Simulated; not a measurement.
# Ag(100) / 5.5 Å vacuum / Fe(100): current against voltage

Wanted: I(V), the biased transmission and the potential profile of Ag(100) / 5.5 Å vacuum / Fe(100).

Program: an electronic-structure code. Level of theory: plane-wave DFT, PBE, PAW files, collinear spin; density and current solved under bias between two reservoirs (Landauer), atoms on ideal sites; PAW set soft_1. Results are calculated unless marked as measured.

## (1) The starting structure

The cell holds 29 atoms: 12 Ag and 17 Fe. Its edges and angles: a = 2.889 Å, b = 2.889 Å, c = 64.544 Å, α = 90.0°, β = 90.0°, γ = 90.0°. It derives from Ag and Fe. Regions: left lead, 12 atoms (12 Ag); right lead, 17 atoms (17 Fe). Vacuum lies along c.

## (2) The bias sweep

The density is solved on a 7×7 mesh with one point along the slab's normal, since vacuum closes the cell; the transmission takes a finer 14×14 mesh, because tunnelling weighs small parts of the zone. The current is taken at 300 K, and the energy step of 0.036 eV resolves that Fermi function; the density is filled with the wider smearing of 0.1 eV, which the coarser mesh needs. The outer part of each lead acts as a reservoir. Both signs of the bias are run because the two electrodes differ.

r

File input.yaml:

```yaml
crystal:
  lattice:
    - [2.8893797293, 0.0, 0.0]
    - [0.0, 2.8893797293, 0.0]
    - [0.0, 0.0, 64.544361043]
  atoms:
    - { symbol: Ag, position: [0.0, 0.0, 0.1084525416] }
    - { symbol: Ag, position: [0.5, 0.5, 0.1401067398] }
    - { symbol: Ag, position: [0.0, 0.0, 0.1717609381] }
    - { symbol: Ag, position: [0.5, 0.5, 0.2034151363] }
    - { symbol: Ag, position: [0.0, 0.0, 0.2350693346] }
    - { symbol: Ag, position: [0.5, 0.5, 0.2667235328] }
    - { symbol: Ag, position: [0.0, 0.0, 0.298377731] }
    - { symbol: Ag, position: [0.5, 0.5, 0.3300319293] }
    - { symbol: Ag, position: [0.0, 0.0, 0.3616861275] }
    - { symbol: Ag, position: [0.5, 0.5, 0.3933403258] }
    - { symbol: Ag, position: [0.0, 0.0, 0.424994524] }
    - { symbol: Ag, position: [0.5, 0.5, 0.4566487223] }
    - { symbol: Fe, position: [0.5, 0.5, 0.5418614335], spin: 3.0 }
    - { symbol: Fe, position: [0.0, 0.0, 0.5637168101], spin: 3.0 }
    - { symbol: Fe, position: [0.5, 0.5, 0.5855721866], spin: 3.0 }
    - { symbol: Fe, position: [0.0, 0.0, 0.6074275632], spin: 3.0 }
    - { symbol: Fe, position: [0.5, 0.5, 0.6292829397], spin: 3.0 }
    - { symbol: Fe, position: [0.0, 0.0, 0.6511383163], spin: 3.0 }
    - { symbol: Fe, position: [0.5, 0.5, 0.6729936929], spin: 3.0 }
    - { symbol: Fe, position: [0.0, 0.0, 0.6948490694], spin: 3.0 }
    - { symbol: Fe, position: [0.5, 0.5, 0.716704446], spin: 3.0 }
    - { symbol: Fe, position: [0.0, 0.0, 0.7385598225], spin: 3.0 }
    - { symbol: Fe, position: [0.5, 0.5, 0.7604151991], spin: 3.0 }
    - { symbol: Fe, position: [0.0, 0.0, 0.7822705756], spin: 3.0 }
    - { symbol: Fe, position: [0.5, 0.5, 0.8041259522], spin: 3.0 }
    - { symbol: Fe, position: [0.0, 0.0, 0.8259813287], spin: 3.0 }
    - { symbol: Fe, position: [0.5, 0.5, 0.8478367053], spin: 3.0 }
    - { symbol: Fe, position: [0.0, 0.0, 0.8696920819], spin: 3.0 }
    - { symbol: Fe, position: [0.5, 0.5, 0.8915474584], spin: 3.0 }
magnetization:
  spin_polarized: true
kpoints:
  mp_grid: { grid: [7, 7, 1] }
hamiltonian:
  xc: pbe
  pseudopotentials: { kind: paw, paw: { folder: soft_1 } }
scf:
  occupations: { method: fermi_dirac, width: 0.1 }
  max_iter: 80
output:
  current_voltage:
    leads: [[5, 7], [19, 21]]
    bias: [0.8, -0.8, 1.6, -1.6]
    kmesh: [14, 14]
    de: 0.036
    electrode_ends: [11, 12]
  write_potential: true
  write_density: true
  volumetric_format: npy
  elf: true
```

Run with:

```bash
> dft run input.yaml --threads 4 --pin off --max-ram 15360MiB --backend cpu --events-out ev --progress --plain --runs-dir out
```

Numbers of over 12 decimals in the logs are rounded to 6 here.

The program printed:

```text
Engine: dft, aarch64-unknown-linux-gnu
Pseudopotentials: kind: paw
Pseudopotential: Ag, paw, valence charge 19, recommended cutoff 420 eV (normal), soft_1/Ag.paw
Pseudopotential: Fe, paw, valence charge 16, recommended cutoff 420 eV (normal), soft_1/Fe.paw
Functional definition: PBE
  parameter kappa = 0.804
  parameter beta = 0.066725
  exchange = pbe_x(kappa = kappa, mu = beta*pi^2/3)
  correlation = pbe_c(beta = beta)
Crystal: 29 atoms, lattice volume = 538.850 Å³
Basis set: ecut = 420 eV, 10475 PW (Γ)
Bands: 331, of which v1, the nominal top of the filled ones, is band 250 counted from 1 (249 counted from 0)
Symmetry: 8 space group operations
Space group: P4mm (ITA 99), of the structure as read, at distance tolerance 8.1e-5 Å
Magnetic group: BNS 99.163 (UNI 823), of the structure as read, at distance tolerance 8.1e-5 Å
k-points: 10 of 49
Non-local potential: Ag, projectors of the file, l = 0: 3, l = 1: 2, l = 2: 2, l = 3: 1
Non-local potential: Fe, projectors of the file, l = 0: 3, l = 1: 2, l = 2: 3, l = 3: 1
PAW form: soft (Blöchl's): semilocal exchange-correlation on the pseudo side does not see the compensation charge
PAW one-centre angular grid: Ag, 590 points (default); XC on 64 Gauss nodes
PAW one-centre angular grid: Fe, 590 points (default); XC on 64 Gauss nodes
Starting moments: Σ|m| = 51 μB on 17 of 29 sites
Initial wavefunctions: pseudopotential atomic-orbital guess
Functional: x = pbe(κ = 0.804, μ = 0.219515), c = pbe(β = 0.066725)
SCF iter   1: F=—  HF=-167256.188160 eV  |F-HF|=—  |Δ(HF+E_count)|=         —  Δρ=4.90e-2 (↑4.54e-2 ↓4.90e-2)  dr2=4.46e3  dr2_m=3.35e0  M=41.852 μB ∫|m|=42.462 μB  β_m=0.30  ethr=3.10e-3  ⟨swp⟩=6.5  Hψ=26003  notcnv=0  defer=454
Mixer restart at iter 1: flushing history
preconditioner: auto → LDOS  [metal: Δε(μ)=0.007 eV  Ē_g=8.054 eV  σ=0.100 eV  W_gap=0.02  n_scr=186 (ndim 8)  ℏωp=26.2 eV  f_vac=0.223  D(μ)=18.82/eV (n_scr^D=150)]
spin=Collinear: LDOS preconditioning applied to the charge; magnetization (m = ρ↑ − ρ↓) channel mixes plain (no charge-response kernel on spin).
SCF iter   2: F=—  HF=-167242.205447 eV  |F-HF|=—  |Δ(HF+E_count)|=    1.40e1  Δρ=3.19e-2 (↑2.61e-2 ↓3.19e-2)  dr2=1.50e3  dr2_m=8.27e-1  M=42.733 μB ∫|m|=43.928 μB  β_m=0.35  ethr=3.10e-3  ⟨swp⟩=2.5  Hψ=11319  notcnv=0  defer=874
SCF iter   3: F=—  HF=-167249.365053 eV  |F-HF|=—  |Δ(HF+E_count)|=    7.16e0  Δρ=1.44e-2 (↑1.26e-2 ↓1.44e-2)  dr2=1.59e2  dr2_m=6.59e-1  M=40.929 μB ∫|m|=42.611 μB  β_m=0.34  ethr=3.10e-3  ⟨swp⟩=3.0  Hψ=10580  notcnv=0  defer=858
SCF iter   4: F=—  HF=-167251.421447 eV  |F-HF|=—  |Δ(HF+E_count)|=    2.06e0  Δρ=8.46e-3 (↑6.51e-3 ↓8.46e-3)  dr2=6.60e0  dr2_m=2.13e-1  M=40.613 μB ∫|m|=42.516 μB  β_m=0.67  ethr=3.10e-3  ⟨swp⟩=1.8  Hψ=8077  notcnv=0  defer=845
SCF iter   5: F=—  HF=-167252.578057 eV  |F-HF|=—  |Δ(HF+E_count)|=    1.16e0  Δρ=6.68e-3 (↑6.68e-3 ↓4.85e-3)  dr2=7.09e0  dr2_m=4.51e-2  M=40.299 μB ∫|m|=42.392 μB  β_m=0.54  ethr=1.32e-3  ⟨swp⟩=2.1  Hψ=8141  notcnv=0  defer=861
SCF iter   6: F=—  HF=-167252.454754 eV  |F-HF|=—  |Δ(HF+E_count)|=   1.23e-1  Δρ=3.04e-3 (↑2.57e-3 ↓3.04e-3)  dr2=3.99e0  dr2_m=5.65e-3  M=40.277 μB ∫|m|=42.279 μB  β_m=0.63  ethr=1.32e-3  ⟨swp⟩=2.0  Hψ=7485  notcnv=0  defer=854
SCF iter   7: F=—  HF=-167252.423312 eV  |F-HF|=—  |Δ(HF+E_count)|=   3.14e-2  Δρ=1.25e-3 (↑1.25e-3 ↓1.03e-3)  dr2=1.06e0  dr2_m=2.07e-3  M=40.309 μB ∫|m|=42.319 μB  β_m=0.59  ethr=7.97e-4  ⟨swp⟩=1.6  Hψ=6812  notcnv=0  defer=854
SCF iter   8: F=—  HF=-167252.415411 eV  |F-HF|=—  |Δ(HF+E_count)|=   7.90e-3  Δρ=4.01e-4 (↑4.01e-4 ↓4.00e-4)  dr2=1.90e-1  dr2_m=2.25e-4  M=40.309 μB ∫|m|=42.310 μB  β_m=0.59  ethr=2.12e-4  ⟨swp⟩=1.7  Hψ=7737  notcnv=0  defer=851
SCF iter   9: F=—  HF=-167252.413968 eV  |F-HF|=—  |Δ(HF+E_count)|=   1.44e-3  Δρ=3.52e-4 (↑3.52e-4 ↓1.27e-4)  dr2=6.99e-3  dr2_m=1.54e-4  M=40.295 μB ∫|m|=42.300 μB  β_m=0.54  ethr=3.80e-5  ⟨swp⟩=1.6  Hψ=7920  notcnv=0  defer=851
SCF iter  10: F=—  HF=-167252.413814 eV  |F-HF|=—  |Δ(HF+E_count)|=   1.54e-4  Δρ=1.14e-4 (↑1.05e-4 ↓1.14e-4)  dr2=1.31e-4  dr2_m=4.08e-5  M=40.289 μB ∫|m|=42.294 μB  β_m=0.56  ethr=1.40e-6  ⟨swp⟩=1.9  Hψ=8041  notcnv=0  defer=851
SCF iter  11: F=—  HF=-167252.413845 eV  |F-HF|=—  |Δ(HF+E_count)|=   3.12e-5  Δρ=1.00e-4 (↑1.00e-4 ↓5.31e-5)  dr2=8.19e-5  dr2_m=1.24e-5  M=40.295 μB ∫|m|=42.301 μB  β_m=0.48  ethr=2.63e-8  ⟨swp⟩=2.4  Hψ=11323  notcnv=0  defer=851
SCF iter  12: F=—  HF=-167252.413830 eV  |F-HF|=—  |Δ(HF+E_count)|=   1.47e-5  Δρ=1.89e-5 (↑1.89e-5 ↓1.65e-5)  dr2=1.16e-5  dr2_m=6.10e-7  M=40.289 μB ∫|m|=42.296 μB  β_m=0.48  ethr=1.64e-8  ⟨swp⟩=2.1  Hψ=9753  notcnv=0  defer=851
SCF iter  13: F=—  HF=-167252.413831 eV  |F-HF|=—  |Δ(HF+E_count)|=   6.00e-7  Δρ=1.38e-5 (↑1.38e-5 ↓8.37e-6)  dr2=6.25e-6  dr2_m=3.56e-7  M=40.290 μB ∫|m|=42.297 μB  β_m=0.55  ethr=2.32e-9  ⟨swp⟩=2.4  Hψ=8837  notcnv=0  defer=851
SCF iter  14: F=—  HF=-167252.413831 eV  |F-HF|=—  |Δ(HF+E_count)|=   2.21e-7  Δρ=7.04e-6 (↑7.04e-6 ↓4.26e-6)  dr2=1.60e-6  dr2_m=7.81e-8  M=40.290 μB ∫|m|=42.297 μB  β_m=0.50  ethr=1.25e-9  ⟨swp⟩=2.0  Hψ=8358  notcnv=0  defer=851
SCF iter  15: F=—  HF=-167252.413831 eV  |F-HF|=—  |Δ(HF+E_count)|=   2.65e-8  Δρ=3.21e-6 (↑3.21e-6 ↓3.00e-6)  dr2=8.28e-8  dr2_m=3.68e-8  M=40.290 μB ∫|m|=42.297 μB  β_m=0.55  ethr=3.20e-10  ⟨swp⟩=2.0  Hψ=8994  notcnv=0  defer=851
SCF iter  16: F=—  HF=-167252.413831 eV  |F-HF|=—  |Δ(HF+E_count)|=   1.28e-8  Δρ=2.18e-6 (↑2.18e-6 ↓1.23e-6)  dr2=1.65e-7  dr2_m=3.79e-9  M=40.290 μB ∫|m|=42.297 μB  β_m=0.51  ethr=1.66e-11  ⟨swp⟩=2.8  Hψ=9988  notcnv=0  defer=851
SCF iter  17: F=-167252.413831 eV  HF=-167252.413831 eV  |F-HF|=6.50e-8  |Δ(HF+E_count)|=   1.46e-9  Δρ=9.21e-7 (↑9.21e-7 ↓5.56e-7)  dr2=6.71e-8  dr2_m=7.68e-10  M=40.290 μB ∫|m|=42.297 μB  ethr=1.66e-11  ⟨swp⟩=12.2  Hψ=32088  notcnv=0
SCF 1 converged in 17 iterations: F = -167252.413831 eV  dr2 = 6.71e-8
  greatest PAW one-centre occupation: 1.001 electrons in one spin orbital (limit 2), on the Fe atom at site 12 (counted from 0), in its partial waves of l = 1
bias +0 V, iteration  1: dr2 1.82e-1 eV, mean Fermi level 12.1579 eV
bias +0 V, iteration  2: dr2 8.43e-2 eV, mean Fermi level 12.1604 eV
bias +0 V, iteration  3: dr2 4.63e-3 eV, mean Fermi level 12.1604 eV
bias +0 V, iteration  4: dr2 7.84e-4 eV, mean Fermi level 12.1624 eV
bias +0 V, iteration  5: dr2 1.23e-3 eV, mean Fermi level 12.1616 eV
bias +0 V, iteration  6: dr2 2.39e-4 eV, mean Fermi level 12.1631 eV
bias +0 V, iteration  7: dr2 1.46e-4 eV, mean Fermi level 12.1625 eV
bias +0 V, iteration  8: dr2 3.03e-5 eV, mean Fermi level 12.1626 eV
bias +0 V, iteration  9: dr2 6.03e-5 eV, mean Fermi level 12.1625 eV
bias +0 V, iteration 10: dr2 3.50e-5 eV, mean Fermi level 12.1627 eV
bias +0 V, iteration 11: dr2 7.98e-6 eV, mean Fermi level 12.1625 eV
bias +0 V, iteration 12: dr2 3.29e-7 eV, mean Fermi level 12.1626 eV
bias +0 V, iteration 13: dr2 1.85e-7 eV, mean Fermi level 12.1625 eV
bias +0 V, iteration 14: dr2 2.55e-7 eV, mean Fermi level 12.1626 eV
bias +0 V, iteration 15: dr2 1.65e-7 eV, mean Fermi level 12.1626 eV
bias +0 V, iteration 16: dr2 1.95e-8 eV, mean Fermi level 12.1626 eV
bias +0.8 V, iteration  1: dr2 2.85e2 eV, mean Fermi level 12.4545 eV
bias +0.8 V, iteration  2: dr2 3.76e1 eV, mean Fermi level 12.2928 eV
bias +0.8 V, iteration  3: dr2 1.84e0 eV, mean Fermi level 12.1857 eV
bias +0.8 V, iteration  4: dr2 1.18e-1 eV, mean Fermi level 12.1711 eV
bias +0.8 V, iteration  5: dr2 1.05e-1 eV, mean Fermi level 12.1512 eV
bias +0.8 V, iteration  6: dr2 7.74e-2 eV, mean Fermi level 12.1687 eV
bias +0.8 V, iteration  7: dr2 6.05e-3 eV, mean Fermi level 12.1635 eV
bias +0.8 V, iteration  8: dr2 6.88e-4 eV, mean Fermi level 12.1624 eV
bias +0.8 V, iteration  9: dr2 3.39e-3 eV, mean Fermi level 12.1621 eV
bias +0.8 V, iteration 10: dr2 2.37e-4 eV, mean Fermi level 12.1628 eV
bias +0.8 V, iteration 11: dr2 3.92e-4 eV, mean Fermi level 12.1624 eV
bias +0.8 V, iteration 12: dr2 1.02e-4 eV, mean Fermi level 12.1624 eV
bias +0.8 V, iteration 13: dr2 3.33e-5 eV, mean Fermi level 12.1625 eV
bias +0.8 V, iteration 14: dr2 3.06e-5 eV, mean Fermi level 12.1626 eV
bias +0.8 V, iteration 15: dr2 1.17e-5 eV, mean Fermi level 12.1627 eV
bias +0.8 V, iteration 16: dr2 1.04e-5 eV, mean Fermi level 12.1627 eV
bias +0.8 V, iteration 17: dr2 2.00e-6 eV, mean Fermi level 12.1626 eV
bias +0.8 V, iteration 18: dr2 2.85e-7 eV, mean Fermi level 12.1626 eV
bias +0.8 V, iteration 19: dr2 6.20e-8 eV, mean Fermi level 12.1627 eV
bias -0.8 V, iteration  1: dr2 2.69e-2 eV, mean Fermi level 12.1598 eV
bias -0.8 V, iteration  2: dr2 6.19e-3 eV, mean Fermi level 12.1611 eV
bias -0.8 V, iteration  3: dr2 3.34e-4 eV, mean Fermi level 12.1614 eV
bias -0.8 V, iteration  4: dr2 1.08e-3 eV, mean Fermi level 12.1602 eV
bias -0.8 V, iteration  5: dr2 5.92e-4 eV, mean Fermi level 12.1622 eV
bias -0.8 V, iteration  6: dr2 1.81e-5 eV, mean Fermi level 12.1607 eV
bias -0.8 V, iteration  7: dr2 4.60e-5 eV, mean Fermi level 12.1609 eV
bias -0.8 V, iteration  8: dr2 8.44e-6 eV, mean Fermi level 12.1607 eV
bias -0.8 V, iteration  9: dr2 1.42e-6 eV, mean Fermi level 12.1608 eV
bias -0.8 V, iteration 10: dr2 3.94e-7 eV, mean Fermi level 12.1607 eV
bias -0.8 V, iteration 11: dr2 2.21e-7 eV, mean Fermi level 12.1607 eV
bias -0.8 V, iteration 12: dr2 3.45e-8 eV, mean Fermi level 12.1607 eV
bias +1.6 V, iteration  1: dr2 1.32e-2 eV, mean Fermi level 12.1682 eV
bias +1.6 V, iteration  2: dr2 7.89e-3 eV, mean Fermi level 12.1662 eV
bias +1.6 V, iteration  3: dr2 1.03e-3 eV, mean Fermi level 12.1654 eV
bias +1.6 V, iteration  4: dr2 8.39e-3 eV, mean Fermi level 12.1704 eV
bias +1.6 V, iteration  5: dr2 1.16e-3 eV, mean Fermi level 12.1668 eV
bias +1.6 V, iteration  6: dr2 7.28e-4 eV, mean Fermi level 12.1678 eV
bias +1.6 V, iteration  7: dr2 7.35e-5 eV, mean Fermi level 12.1665 eV
bias +1.6 V, iteration  8: dr2 3.99e-5 eV, mean Fermi level 12.1664 eV
bias +1.6 V, iteration  9: dr2 1.32e-4 eV, mean Fermi level 12.1666 eV
bias +1.6 V, iteration 10: dr2 7.19e-5 eV, mean Fermi level 12.1664 eV
bias +1.6 V, iteration 11: dr2 5.89e-6 eV, mean Fermi level 12.1664 eV
bias +1.6 V, iteration 12: dr2 3.25e-7 eV, mean Fermi level 12.1664 eV
bias +1.6 V, iteration 13: dr2 2.19e-7 eV, mean Fermi level 12.1664 eV
bias +1.6 V, iteration 14: dr2 7.99e-7 eV, mean Fermi level 12.1664 eV
bias +1.6 V, iteration 15: dr2 5.45e-7 eV, mean Fermi level 12.1664 eV
bias +1.6 V, iteration 16: dr2 1.57e-7 eV, mean Fermi level 12.1664 eV
bias +1.6 V, iteration 17: dr2 9.63e-8 eV, mean Fermi level 12.1664 eV
bias -1.6 V, iteration  1: dr2 3.14e-2 eV, mean Fermi level 12.1553 eV
bias -1.6 V, iteration  2: dr2 2.17e-3 eV, mean Fermi level 12.1564 eV
bias -1.6 V, iteration  3: dr2 2.04e-3 eV, mean Fermi level 12.1579 eV
bias -1.6 V, iteration  4: dr2 6.59e-3 eV, mean Fermi level 12.1555 eV
bias -1.6 V, iteration  5: dr2 6.16e-4 eV, mean Fermi level 12.1565 eV
bias -1.6 V, iteration  6: dr2 5.10e-4 eV, mean Fermi level 12.1561 eV
bias -1.6 V, iteration  7: dr2 3.30e-5 eV, mean Fermi level 12.1565 eV
bias -1.6 V, iteration  8: dr2 1.23e-5 eV, mean Fermi level 12.1564 eV
bias -1.6 V, iteration  9: dr2 4.37e-6 eV, mean Fermi level 12.1565 eV
bias -1.6 V, iteration 10: dr2 3.41e-6 eV, mean Fermi level 12.1564 eV
bias -1.6 V, iteration 11: dr2 4.59e-7 eV, mean Fermi level 12.1565 eV
bias -1.6 V, iteration 12: dr2 1.69e-7 eV, mean Fermi level 12.1565 eV
bias -1.6 V, iteration 13: dr2 3.77e-8 eV, mean Fermi level 12.1565 eV
transmission: 248 of 2448 steps passed
transmission: 494 of 2448 steps passed
[...]
transmission: 2448 of 2448 steps passed
WARN: The output density's exchange-correlation potential varies sharply where the density is thin. Do not read a vacuum level from v_tot or v_xc, or from such a field of the output density. On a cell that repeats whose density bears no net charge and no dipole along the vacuum's axis use v_es (v_loc + v_h of the components); under efield.dipole_correction with no amplitude use v_es + v_field, which holds any externa [...]
SCF converged after 17 iterations
Magnetization: 40.2897 μB (270.1449 up, 229.8551 down)
Absolute magnetization: 42.2987 μB (∫|ρ↑−ρ↓|, with the PAW one-centre terms)
Spin contamination: 0.8530 ħ² per cell (⟨S²⟩ above its minimum at these occupations)
Per-site moments (μB) at R_I (Å): [(-0.000100707, 1.191869), (-9.107220839169994e-5, 1.191869), (-9.363796415464085e-5, 1.191869), (-0.000106194, 1.191869), (-0.000102935, 1.191869), (-9.60259808659776e-5, 1.191869), (-0.000103501, 1.191869), (-0.000114316, 1.191869), (-8.503493769741144e-5, 1.191869), (-6.309024635686496e-5, 1.191869), (-0.000115173, 1.191869), (-4.147687469615655e-5, 1.191869), (2.995252, 1.024144) [...]
Free energy (F): -167252.413831 eV
Harris-Foulkes:  -167252.413831 eV  (|F-HF|=6.50e-8)
Internal energy: -167251.743601 eV  (E = F + TS)
E sigma→0 (E₀):  -167252.078716 eV
Entropy (-TS):   -0.670230 eV (-23.111 meV/atom)
Fermi energy:    12.153052 eV
--- Per-component energies (eV) ---
  E_band       = -9307.429959
  E_kinetic    = 11209.492487
  E_local      = -990494.375012  (includes V_loc(G=0)·N_el)
  E_nonlocal   = 5311.808053
  E_hartree    = 490510.619557
  E_xc         = -3778.995010
  E_vxc        = -4817.486577  (∫ρ·V_xc dr)
  E_paw        = -70962.942885  (= ΣΔE_a)
  E_vpaw       = -11538.216969  (= ΣTr[D̂ρ^β])
  E_aug_tail   = -0.013580  (compensation charges beyond the density's cutoff)
  E_ewald      = 390952.662789
  E_smearing   = -0.670230  (= −TS)
  E_closure    = 0.000000  (closes the sum)
  Σ components = -167252.413831   (vs F -167252.413831, Δ=0.00e0)
--- Band table (eV; the first three rows and the last of 20) ---
  k-point 0 ↑: bands = [... 246 lower, 10.6493, 10.6779, 10.8494, 10.8826, 10.8826, 10.9007, 11.0031, 11.0293, ... 77 higher]
  k-point 1 ↑: bands = [... 246 lower, 10.8048, 10.8201, 10.8502, 10.8785, 10.9107, 10.9272, 10.9891, 11.0737, ... 77 higher]
  k-point 2 ↑: bands = [... 246 lower, 10.8781, 10.8882, 10.8916, 10.9657, 10.9973, 10.9980, 11.0396, 11.0530, ... 77 higher]
  k-point 9 ↓: bands = [... 246 lower, 14.0600, 14.0855, 14.0964, 14.0986, 14.0990, 14.1058, 14.1109, 14.1137, ... 77 higher]
--- Current–voltage curve ---
  leads      : [5, 7] from 7.00 to 29.47 and [19, 21] from 34.97 to 57.54 Å, reservoirs outside 21.30 and 43.18
  electrodes : end at 29.47 and 34.97 Å
  density    : 357 bands, filled at a thermal energy of 1.000e-1 eV; current at 300 K
  bias (V)   current (A)   every other point   every other energy   edges, levels   drop (V)   electrons moved   misfit (meV)   iterations
        +0      0.0000e0            0.0000e0             0.0000e0        0.0000e0     +0.000            0.00e0           88.6   16
      +0.8     2.6488e-6           2.0112e-6            2.6363e-6       3.0127e-8     +0.778           1.11e-2           88.0   19
      -0.8    -1.6286e-6          -1.4972e-6           -1.6280e-6       1.0056e-8     -0.781          -1.29e-2           87.6   12
      +1.6     5.1497e-6           4.6269e-6            5.1544e-6       1.8066e-8     +1.558           2.41e-2           86.2   17
      -1.6    -3.0999e-6          -2.8547e-6           -3.1044e-6       6.0210e-8     -1.560          -2.58e-2           91.4   13
  At 0 V the conductance is 2.4863e-6 S, 2.9781e13 S/m².
```

The job ended after 75 min (4 threads of Arm Neoverse V1, shared host; peak memory 6.7 GiB; 4.8 h of CPU time).

Numbers from this step:

| Quantity | Value |
| --- | --- |
| free energy | -167252.4138 eV |
| energy at zero smearing | -167252.0787 eV |
| Fermi energy | 12.15 eV |
| magnetization | 40.29 μB |
| absolute magnetization | 42.30 μB |
| conductance at 0 V | 2.98e13 S/m² |
| conductance at 0 V per cell | 0.03209 G₀ |
| current at 0.8 V | 2.65e-6 A |
| voltage drop at 0.8 V | 0.7785 V |
| current at -0.8 V | -1.63e-6 A |
| voltage drop at -0.8 V | -0.7810 V |
| current at 1.6 V | 5.15e-6 A |
| voltage drop at 1.6 V | 1.558 V |
| current at -1.6 V | -3.10e-6 A |
| voltage drop at -1.6 V | -1.560 V |
| cell area | 8.349 Å² |

Cell area 8.349 Å². Current through one cell against bias:

| bias (V) | I (μA) | current ampere up (μA) | current_ampere down (μA) |
| --- | --- | --- | --- |
| -1.60 | -3.10 | -2.01 | -1.09 |
| -0.80 | -1.63 | -1.01 | -0.623 |
| 0.00 | 0 | 0 | 0 |
| 0.80 | 2.65 | 1.02 | 1.63 |
| 1.60 | 5.15 | 2.12 | 3.03 |

Curves for up to five of the biases; the window between the two Fermi levels is ±V/2. The transmission per spin, zone mean, spin up by energy, zero at the mean Fermi level; read off at these points:

| energy (eV) | 0 V | 0.8 V | -0.8 V | 1.6 V | -1.6 V |
| --- | --- | --- | --- | --- | --- |
| -1.080 | - | - | - | 0.0122 | 0.0420 |
| -1.008 | - | - | - | 0.0129 | 0.0244 |
| -0.900 | - | - | - | 0.0143 | 0.0267 |
| -0.828 | - | - | - | 0.0154 | 0.00849 |
| -0.720 | - | - | - | 0.0167 | 0.0125 |
| -0.648 | - | 0.0174 | 0.0165 | 0.0178 | 0.00987 |
| -0.576 | - | 0.0173 | 0.0177 | 0.0192 | 0.00833 |
| -0.468 | - | 0.0208 | 0.0184 | 0.0212 | 0.0169 |
| -0.396 | - | 0.0224 | 0.0198 | 0.0232 | 0.00987 |
| -0.288 | 0.0242 | 0.0247 | 0.0224 | 0.0204 | 0.0312 |
| -0.216 | 0.0266 | 0.0265 | 0.0242 | 0.0269 | 0.0239 |
| -0.144 | 0.0284 | 0.0275 | 0.0262 | 0.0286 | 0.0243 |
| -0.036 | 0.0317 | 0.0310 | 0.0308 | 0.0313 | 0.0272 |
| 0.000 | 0.0328 | 0.0321 | 0.0316 | 0.0332 | 0.0286 |
| 0.036 | 0.0339 | 0.0343 | 0.0334 | 0.0336 | 0.0291 |
| 0.144 | 0.0371 | 0.0385 | 0.0369 | 0.0337 | 0.0338 |
| 0.216 | 0.0397 | 0.0399 | 0.0400 | 0.0392 | 0.0370 |
| 0.288 | 0.0416 | 0.0411 | 0.0431 | 0.0408 | 0.0402 |
| 0.396 | - | 0.0472 | 0.0479 | 0.0451 | 0.0449 |
| 0.468 | - | 0.0492 | 0.0513 | 0.0474 | 0.0506 |
| 0.576 | - | 0.0540 | 0.0561 | 0.0514 | 0.0576 |
| 0.648 | - | 0.0569 | 0.0589 | 0.0542 | 0.0624 |
| 0.720 | - | - | - | 0.0568 | 0.0640 |
| 0.828 | - | - | - | 0.0620 | 0.0725 |
| 0.900 | - | - | - | 0.0646 | 0.0794 |
| 1.008 | - | - | - | 0.0701 | 0.0870 |
| 1.080 | - | - | - | 0.0737 | 0.0779 |

[end of part 1 of 2]

[Logs are printed without paths, hosts, clocks, repeated set-up lines and the standing remarks that a program may print on its own settings, such as how far it seeks lower states.]

[Hosts, paths, dates, database ids (printed as entryN), source tags and the programs' standing remarks are cut or masked in the printed files.]
